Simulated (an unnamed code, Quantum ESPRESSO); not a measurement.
# Band edges of Sc2CCl2 MXene, 1 layer under strain, part 2 of 2

Aim: band edges, gap and stiffness of Sc2CCl2 MXene, 1 layer under biaxial strain.

Quantum ESPRESSO 7.5; plane-wave DFT, PBE, GBRV ultrasoft pseudopotentials; geometry by the unnamed code with PAW datasets.

So far: Set-up; Relaxation with the unnamed code.

## 3. Running the series

Under ESM bc1 levels count from the vacuum, or from the mean of the two vacuum levels where the sheet has a dipole, so band edges at unlike strains can be compared.

Level of this step: plane-wave DFT, PBE, GBRV ultrasoft pseudopotentials (Quantum ESPRESSO 7.5).

The input, run.py:

```python
import json
import numpy as np
from ase import Atoms
from ase.calculators.espresso import Espresso, EspressoProfile

profile = EspressoProfile(command='mpirun -n 2 pw.x -nk 2', pseudo_dir='../pseudo')
pseudopotentials = {'C': 'c_pbe_v1.2.uspp.F.UPF', 'Cl': 'cl_pbe_v1.4.uspp.F.UPF', 'Sc': 'sc_pbe_v1.uspp.F.UPF'}
system = {'ecutwfc': 40, 'ecutrho': 200, 'occupations': 'smearing', 'smearing': 'fd', 'degauss': 0.002}


def calculator(name, kpts, **extra):
    data = dict(control=dict(tprnfor=True, verbosity='high', disk_io='none'),
                system=system | extra,
                electrons=dict(conv_thr=1e-09, mixing_beta=0.4, mixing_mode='plain',
                               electron_maxstep=100))
    return Espresso(profile=profile, directory=name, pseudopotentials=pseudopotentials, kpts=kpts, input_data=data)


def centre(atoms):
    z = atoms.positions[:, 2]
    atoms.positions[:, 2] -= (z.max() + z.min()) / 2  # ESM wants the slab about z = 0
    return atoms

sheet = Atoms(
    ['Cl', 'Sc', 'C', 'Sc', 'Cl'],
    scaled_positions=[
        [0.3333333333, 0.6666666667, 0.3620423533],
        [0.6666666667, 0.3333333333, 0.4415124668],
        [0.0000000000, 0.0000000000, 0.4999999984],
        [0.3333333333, 0.6666666667, 0.5584875678],
        [0.6666666667, 0.3333333333, 0.6379576138]],
    cell=[
        [3.445476325256, 0.000000000000, 0.000000000000],
        [-1.722738162628, 2.983870025810, 0.000000000000],
        [0.000000000000, 0.000000000000, 21.029126257400]],
    pbc=True)

rows = []
for strain in [-0.03, -0.015, 0.0, 0.015, 0.03]:
    atoms = sheet.copy()
    atoms.set_cell(sheet.cell.array * [[1 + strain], [1 + strain], [1]], scale_atoms=True)
    atoms = centre(atoms)
    atoms.calc = calculator(f's{strain:+.3f}', (12, 12, 1), assume_isolated='esm', esm_bc='bc1', nbnd=24)
    energy = atoms.get_potential_energy()
    levels = np.array([atoms.calc.get_eigenvalues(kpt=i) for i in range(len(atoms.calc.get_ibz_k_points()))])
    top, bottom = levels[:, 19].max(), levels[:, 20].min()
    direct = (levels[:, 20] - levels[:, 19]).min()
    rows.append([strain, energy, top, bottom, direct])
    print(f'strain {strain:+.3f}: E = {energy:.5f} eV, valence top {top:.3f}, conduction bottom {bottom:.3f}, '
          f'gap {bottom - top:.3f}, least direct gap {direct:.3f} eV')

x, energy, top, bottom, direct = np.array(rows).T
area = np.linalg.norm(np.cross(*sheet.cell[:2]))
stiffness = np.polyfit(x, energy, 2)[0] / area * 16.0218  # C11 + C12, heights clamped
print(f'valence and conduction edges move by {np.polyfit(x, top, 1)[0]:.2f} and {np.polyfit(x, bottom, 1)[0]:.2f} eV per unit biaxial strain')
print(f'C11 + C12 with clamped heights: {stiffness:.1f} N/m')
json.dump(dict(rows=rows, stiffness=stiffness), open('result.json', 'w'))
```

The run is started by

```sh
$ OMP_NUM_THREADS=1 python run.py
```

The log of the run:

```text
strain -0.030: E = -3636.59431 eV, valence top -5.821, conduction bottom -5.082, gap 0.739, least direct gap 1.039 eV
strain -0.015: E = -3636.69002 eV, valence top -5.903, conduction bottom -5.079, gap 0.824, least direct gap 1.114 eV
strain +0.000: E = -3636.72047 eV, valence top -5.978, conduction bottom -5.080, gap 0.898, least direct gap 1.181 eV
strain +0.015: E = -3636.69201 eV, valence top -6.047, conduction bottom -5.086, gap 0.962, least direct gap 1.238 eV
strain +0.030: E = -3636.61075 eV, valence top -6.111, conduction bottom -5.095, gap 1.016, least direct gap 1.287 eV
valence and conduction edges move by -4.82 and -0.22 eV per unit biaxial strain
C11 + C12 with clamped heights: 204.2 N/m
```

The input that ASE wrote for the first run, and its log:

```
&CONTROL
   verbosity        = 'high'
   tprnfor          = .true.
   disk_io          = 'none'
   pseudo_dir       = '../pseudo'
/
&SYSTEM
   nbnd             = 24
   ecutwfc          = 40
   ecutrho          = 200
   occupations      = 'smearing'
   degauss          = 0.002
   smearing         = 'fd'
   assume_isolated  = 'esm'
   esm_bc           = 'bc1'
   ntyp             = 3
   nat              = 5
   ibrav            = 0
/
&ELECTRONS
   electron_maxstep = 100
   conv_thr         = 1e-09
   mixing_mode      = 'plain'
   mixing_beta      = 0.4
/
&IONS
/
&CELL
/
&FCP
/
&RISM
/
ATOMIC_SPECIES
Cl 35.45 cl_pbe_v1.4.uspp.F.UPF
Sc 44.955908 sc_pbe_v1.uspp.F.UPF
C 12.011 c_pbe_v1.2.uspp.F.UPF

K_POINTS automatic
12 12 1  0 0 0

CELL_PARAMETERS angstrom
3.34211203549832 0.00000000000000 0.00000000000000
-1.67105601774916 2.89435392503570 0.00000000000000
0.00000000000000 0.00000000000000 21.02912625740000

ATOMIC_POSITIONS angstrom
Cl -0.0000000002 1.9295692835 -2.9011284247  
Sc 1.6710560179 0.9647846416 -1.2299413742  
C 0.0000000000 0.0000000000 0.0000003123  
Sc -0.0000000002 1.9295692835 1.2299427937  
Cl 1.6710560179 0.9647846416 2.9011284247
```

```text
Program PWSCF v.7.5 starts
[citation notice left out]

     Parallel version (MPI & OpenMP), running on       2 processor cores
     Number of MPI processes:                 2
     Threads/MPI process:                     1

     MPI processes distributed on     1 nodes
[... 1 line left out ...]

Warning: card &CELL ignored
Warning: card &FCP ignored
Warning: card &RISM ignored

     Current dimensions of program PWSCF are:
     Max number of different atomic species (ntypx) = 10
     Max number of k-points (npk) =  40000
     Max angular momentum in pseudopotentials (lmaxx) =  4
     Message from routine setup:
     using ibrav=0 with symmetry is DISCOURAGED, use correct ibrav instead

     K-points division:     npool     =       2
     Subspace diagonalization in iterative solution of the eigenvalue problem:
     a serial algorithm will be used

     G-vector sticks info
     --------------------
     sticks:   dense  smooth     PW     G-vecs:    dense   smooth      PW
     Sum         559     439    139                65633    46931    7775

     Using Slab Decomposition

     bravais-lattice index     =            0
     lattice parameter (alat)  =       6.3157  a.u.
     unit-cell volume          =    1372.7469 (a.u.)^3
     number of atoms/cell      =            5
     number of atomic types    =            3
     number of electrons       =        40.00
     number of Kohn-Sham states=           24
     kinetic-energy cutoff     =      40.0000  Ry
     charge density cutoff     =     200.0000  Ry
     scf convergence threshold =      1.0E-09
     mixing beta               =       0.4000
     number of iterations used =            8  plain     mixing
     Exchange-correlation= SLA  PW   PBE  PBE
                           (   1   4   3   4   0   0   0)

     Effective Screening Medium Method
     =================================
     Boundary Conditions: Vacuum-Slab-Vacuum
     total charge in unit cell        =   0.0000
     grid points for fit at edges     =        4

[... 10 lines left out ...]
     PseudoPot. # 1 for Cl read from file:
     ../pseudo/cl_pbe_v1.4.uspp.F.UPF
     Pseudo is Ultrasoft + core correction, Zval =  7.0
     Generated by new atomic code, or converted to UPF format
     Using radial grid of  909 points,  6 beta functions with:
                l(1) =   0
                l(2) =   0
                l(3) =   1
                l(4) =   1
                l(5) =   2
                l(6) =   2
     Q(r) pseudized with  8 coefficients,  rinner =    1.300   1.300   1.300
                                                       1.300   1.300

     PseudoPot. # 2 for Sc read from file:
     ../pseudo/sc_pbe_v1.uspp.F.UPF
     Pseudo is Ultrasoft + core correction, Zval = 11.0
     Generated by new atomic code, or converted to UPF format
     Using radial grid of  849 points,  6 beta functions with:
                l(1) =   0
[... 785 lines left out ...]

     negative rho (up, down):  3.057E-02 0.000E+00

     Forces acting on atoms (cartesian axes, Ry/au):

     atom    1 type  1   force =     0.00000000   -0.00000000   -0.01158759
     atom    2 type  2   force =     0.00000000    0.00000000   -0.00101411
     atom    3 type  3   force =     0.00000000    0.00000000    0.00000000
     atom    4 type  2   force =     0.00000000    0.00000000    0.00101411
     atom    5 type  1   force =     0.00000000    0.00000000    0.01158759
     The non-local contrib.  to forces
     atom    1 type  1   force =     0.00000000    0.00000000    0.14081486
     atom    2 type  2   force =     0.00000000    0.00000000   -0.13934492
     atom    3 type  3   force =     0.00000000    0.00000000    0.00000000
     atom    4 type  2   force =     0.00000000   -0.00000000    0.13934492
     atom    5 type  1   force =     0.00000000   -0.00000000   -0.14081486
     The ionic contribution  to forces
     atom    1 type  1   force =     0.00000000   -0.00000000  -82.01270316
     atom    2 type  2   force =    -0.00000000    0.00000000  -58.75860831
     atom    3 type  3   force =    -0.00000000    0.00000000   -0.00000385
     atom    4 type  2   force =     0.00000000   -0.00000000   58.75861780
     atom    5 type  1   force =    -0.00000000    0.00000000   82.01269752
     The local contribution  to forces
     atom    1 type  1   force =     0.00000000   -0.00000000   81.86176452
     atom    2 type  2   force =    -0.00000001    0.00000001   58.90166881
     atom    3 type  3   force =    -0.00000000    0.00000000   -0.00000794
     atom    4 type  2   force =     0.00000002   -0.00000001  -58.90185630
     atom    5 type  1   force =    -0.00000000    0.00000000  -81.86176241
     The core correction contribution to forces
     atom    1 type  1   force =    -0.00000000    0.00000000   -0.00145558
     atom    2 type  2   force =     0.00000000   -0.00000000   -0.00483731
     atom    3 type  3   force =    -0.00000000    0.00000000    0.00000001
     atom    4 type  2   force =    -0.00000000    0.00000000    0.00483784
     atom    5 type  1   force =     0.00000000   -0.00000000    0.00145558
     The Hubbard contrib.    to forces
     atom    1 type  1   force =     0.00000000    0.00000000    0.00000000
     atom    2 type  2   force =     0.00000000    0.00000000    0.00000000
     atom    3 type  3   force =     0.00000000    0.00000000    0.00000000
     atom    4 type  2   force =     0.00000000    0.00000000    0.00000000
     atom    5 type  1   force =     0.00000000    0.00000000    0.00000000
     The SCF correction term to forces
     atom    1 type  1   force =     0.00000000    0.00000000   -0.00000999
     atom    2 type  2   force =     0.00000000   -0.00000000    0.00001889
     atom    3 type  3   force =    -0.00000000   -0.00000000    0.00000000
     atom    4 type  2   force =    -0.00000000    0.00000000   -0.00001889
     atom    5 type  1   force =    -0.00000000   -0.00000000    0.00000999

     Total force =     0.016450     Total SCF correction =     0.000030
     Message from routine punch:
     Nothing written, as per user request (disk_io='none')

[... 1 line left out ...]

[... 1 line left out ...]

[... 1 line left out ...]

[... 3 lines left out ...]

[... 1 line left out ...]

[... 2 lines left out ...]

[... 1 line left out ...]

[... 1 line left out ...]

=------------------------------------------------------------------------------=
   JOB DONE.
=------------------------------------------------------------------------------=
```

This step gave:

| Property | Result |
| --- | --- |
| biaxial stiffness | 204.2 N/m |

Band edge from the vacuum level against biaxial strain:

```tsv
biaxial strain (%)	valence top (eV)	conduction bottom (eV)
-3.00	-5.82	-5.08
-1.50	-5.90	-5.08
0.00	-5.98	-5.08
1.50	-6.05	-5.09
3.00	-6.11	-5.10
```

Gap against biaxial strain:

```tsv
biaxial strain (%)	on the mesh (eV)	least direct (eV)
-3.00	0.739	1.04
-1.50	0.824	1.11
0.00	0.898	1.18
1.50	0.962	1.24
3.00	1.02	1.29
```

Energy over the lowest against biaxial strain:

```tsv
biaxial strain (%)	energy over the lowest (meV)
-3.00	126
-1.50	30.5
0.00	0
1.50	28.5
3.00	110
```

## 4. The script: PBEsol, GBRV ultrasoft

Level of this step: plane-wave DFT, PBEsol, GBRV ultrasoft pseudopotentials (Quantum ESPRESSO 7.5).

run.py, as its differences from the input of step 3:

```diff
@@ -6,3 +6,3 @@
 profile = EspressoProfile(command='mpirun -n 2 pw.x -nk 2', pseudo_dir='../pseudo')
-pseudopotentials = {'C': 'c_pbe_v1.2.uspp.F.UPF', 'Cl': 'cl_pbe_v1.4.uspp.F.UPF', 'Sc': 'sc_pbe_v1.uspp.F.UPF'}
+pseudopotentials = {'C': 'c_pbesol_v1.2.uspp.F.UPF', 'Cl': 'cl_pbesol_v1.4.uspp.F.UPF', 'Sc': 'sc_pbesol_v1.uspp.F.UPF'}
 system = {'ecutwfc': 40, 'ecutrho': 200, 'occupations': 'smearing', 'smearing': 'fd', 'degauss': 0.002}
```

The run is started by

```sh
$ OMP_NUM_THREADS=1 python run.py
```

The log of the run:

```text
strain -0.030: E = -3632.11455 eV, valence top -5.831, conduction bottom -5.161, gap 0.670, least direct gap 0.975 eV
strain -0.015: E = -3632.14734 eV, valence top -5.912, conduction bottom -5.154, gap 0.758, least direct gap 1.053 eV
strain +0.000: E = -3632.11777 eV, valence top -5.986, conduction bottom -5.151, gap 0.835, least direct gap 1.122 eV
strain +0.015: E = -3632.03204 eV, valence top -6.055, conduction bottom -5.153, gap 0.902, least direct gap 1.182 eV
strain +0.030: E = -3631.89615 eV, valence top -6.118, conduction bottom -5.159, gap 0.959, least direct gap 1.234 eV
valence and conduction edges move by -4.77 and 0.03 eV per unit biaxial strain
C11 + C12 with clamped heights: 194.7 N/m
```

This step gave:

* biaxial stiffness: 194.7 N/m

The band edge from the vacuum level by biaxial strain:

```tsv
biaxial strain (%)	valence top (eV)	conduction bottom (eV)
-3.00	-5.83	-5.16
-1.50	-5.91	-5.15
0.00	-5.99	-5.15
1.50	-6.05	-5.15
3.00	-6.12	-5.16
```

Gap against biaxial strain:

```tsv
biaxial strain (%)	on the mesh (eV)	least direct (eV)
-3.00	0.670	0.975
-1.50	0.758	1.05
0.00	0.835	1.12
1.50	0.902	1.18
3.00	0.959	1.23
```

Energy over the lowest against biaxial strain:

```tsv
biaxial strain (%)	energy over the lowest (meV)
-3.00	32.8
-1.50	0
0.00	29.6
1.50	115
3.00	251
```

## 5. A check by hand

Under equal strain ε in the plane, E = A (C11 + C12) ε². From the points at ±1.5 %: d²E/dε² = (30.45 + 28.46 − 2 × 0.00) meV / 0.015² = 262 eV, and 262/(2 × 10.281 Å²) × 16.02 = 204 N/m.

## 6. Results

| Item | Value |
| --- | --- |
| C11 + C12, heights clamped, PBE, GBRV ultrasoft | 204 N/m |
| gap on the mesh at zero strain, PBE, GBRV ultrasoft | 0.90 eV |
| valence top below the vacuum at zero strain, PBE, GBRV ultrasoft | 5.98 eV |
| shift of the valence top per unit biaxial strain, PBE, GBRV ultrasoft | -4.8 eV |
| shift of the conduction bottom per unit biaxial strain, PBE, GBRV ultrasoft | -0.2 eV |
| C11 + C12, heights clamped, PBEsol, GBRV ultrasoft | 195 N/m |
| gap on the mesh at zero strain, PBEsol, GBRV ultrasoft | 0.83 eV |
| valence top below the vacuum at zero strain, PBEsol, GBRV ultrasoft | 5.99 eV |
| shift of the valence top per unit biaxial strain, PBEsol, GBRV ultrasoft | -4.8 eV |
| shift of the conduction bottom per unit biaxial strain, PBEsol, GBRV ultrasoft | 0.0 eV |

In words: The sheet's biaxial stiffness comes to 204 N/m and its gap at zero strain to 0.90 eV (PBE, GBRV ultrasoft). From −3 % to +3 % the gap on the mesh goes from 0.74 to 1.02 eV; it is indirect at every strain. Heights are clamped under strain, which makes a sheet with several atomic planes too stiff. Zero strain is the PBE cell; under PBEsol the energy is lowest near -1.5 %, so its stiffness is taken away from its own minimum. Semilocal gaps are too small.

[Logs are printed without paths, hosts, clocks, repeated set-up lines and the standing remarks that a program may print on its own settings, such as how far it seeks lower states.]

[Hosts, paths, dates, database ids (printed as entryN), source tags and the programs' standing remarks are cut or masked in the printed files.]

[Maps of the electrostatic potential energy from the unnamed code leave out the sawtooth potential of an applied field or a dipole correction, so their vacuum need not be flat; planar profiles and work functions include it.]
